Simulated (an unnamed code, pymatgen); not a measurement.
## From a powder pattern to the unit cell

A single-phase powder gives the lines below with neutrons of λ = 1.1545 Å. It contains Ga, S, O and H.

Simulated with pymatgen: kinematic powder neutron diffraction, constant wavelength, bound coherent scattering lengths of natural elements, Lorentz factor 1/(sin² θ cos θ), nuclear scattering alone; isotropic B of 1.04 Å² (Ga), 1.17 Å² (S), 1.76 Å² (O) and 2.36 Å² (H). Listed are lines of intensity 1 or more between 1° and 45°.

| 2θ (°) | I |
| --- | --- |
| 11.114 | 98.0 |
| 16.076 | 100.0 |
| 22.334 | 28.3 |
| 23.279 | 38.2 |
| 23.617 | 5.7 |
| 23.844 | 13.9 |
| 25.226 | 8.0 |
| 25.863 | 29.1 |
| 26.377 | 6.8 |
| 30.685 | 79.3 |
| 32.481 | 22.5 |
| 32.899 | 31.7 |
| 33.401 | 8.3 |
| 35.820 | 1.3 |
| 37.053 | 16.0 |
| 38.870 | 71.3 |
| 39.985 | 12.2 |
| 41.251 | 23.9 |
| 41.427 | 2.2 |
| 41.767 | 60.0 |
| 42.114 | 19.1 |
| 42.268 | 15.5 |
| 42.855 | 6.6 |
| 43.842 | 10.7 |

**Task.** Index the lines, give the cell and say what the absences tell of the space group.

The lines index on orthorhombic axes, where 1/d² = h²/a² + k²/b² + l²/c². Least squares over the listed lines gives 1/a² = 0.097532, 1/b² = 0.028141 and 1/c² = 0.030539 Å⁻².

| 2θ (°) | 1/d² obs | hkl | 1/d² calc |
| --- | --- | --- | --- |
| 11.114 | 0.02814 | 010 | 0.02814 |
| 16.076 | 0.05868 | 011 | 0.05868 |
| 22.334 | 0.11256 | 020 | 0.11256 |
| 23.279 | 0.12216 | 002 | 0.12216 |
| 23.617 | 0.12568 | 110 | 0.12567 |
| 23.844 | 0.12807 | 101 | 0.12807 |
| 25.226 | 0.14310 | 021 | 0.14310 |
| 25.863 | 0.15029 | 012 | 0.15030 |
| 26.377 | 0.15622 | 111 | 0.15621 |
| 30.685 | 0.21009 | 120 | 0.21010 |
| 32.481 | 0.23473 | 022 | 0.23472 |
| 32.899 | 0.24064 | 121 | 0.24064 |
| 33.401 | 0.24783 | 112 | 0.24783 |
| 35.820 | 0.28381 | 031 | 0.28381 |

(The table shows the first 14 lines; the rest index alike.) Cell: a = 3.2020 Å, b = 5.9611 Å, c = 5.7223 Å; volume 109.2 Å³. The axes may be named in another order, which changes the symbols below.

In the true structure no condition holds for general hkl: the lattice is primitive. Further conditions: h0l: h+l=2n (conditions on zones mark glide planes, those on rows screw axes). Absences alone leave P2_1nm, Pmn2_1 and Pmnm; intensities must choose among them.

The lines alone don't give the cell's content. In the model, 2 formula units of GaHSO fill the cell, 13.7 Å³ a site, density 3.61 g/cm³.

The pattern was computed from this structure, GaHSO, Pmn2_1 (no. 31):

| site | atom | x | y | z |
| --- | --- | --- | --- | --- |
| 2a | Ga | 1/2 | 0.3665 | 0.4468 |
| 2a | S | 1/2 | 0.3558 | 0.0445 |
| 2a | O | 1/2 | 0.8233 | 0.0147 |
| 2a | H | 1/2 | 0.9879 | 0.9880 |

The structure is made up (other elements in a known structure type) and was relaxed with DFT (PBEsol) in that symmetry; it need not be stable.

Wall times of the underlying runs (GaHSO), all on 4 threads of Arm Neoverse V2, shared host:

| program | run | level | atoms | k-mesh | cutoff | wall time |
| --- | --- | --- | --- | --- | --- | --- |
| pymatgen | neutron powder pattern | – | – | – | – | 1 s |
| unnamed code | cell relaxation | PBEsol | 8 | 8×6×5 | 420 eV | 1.9 min |

[A formula made up here can match a known compound.]
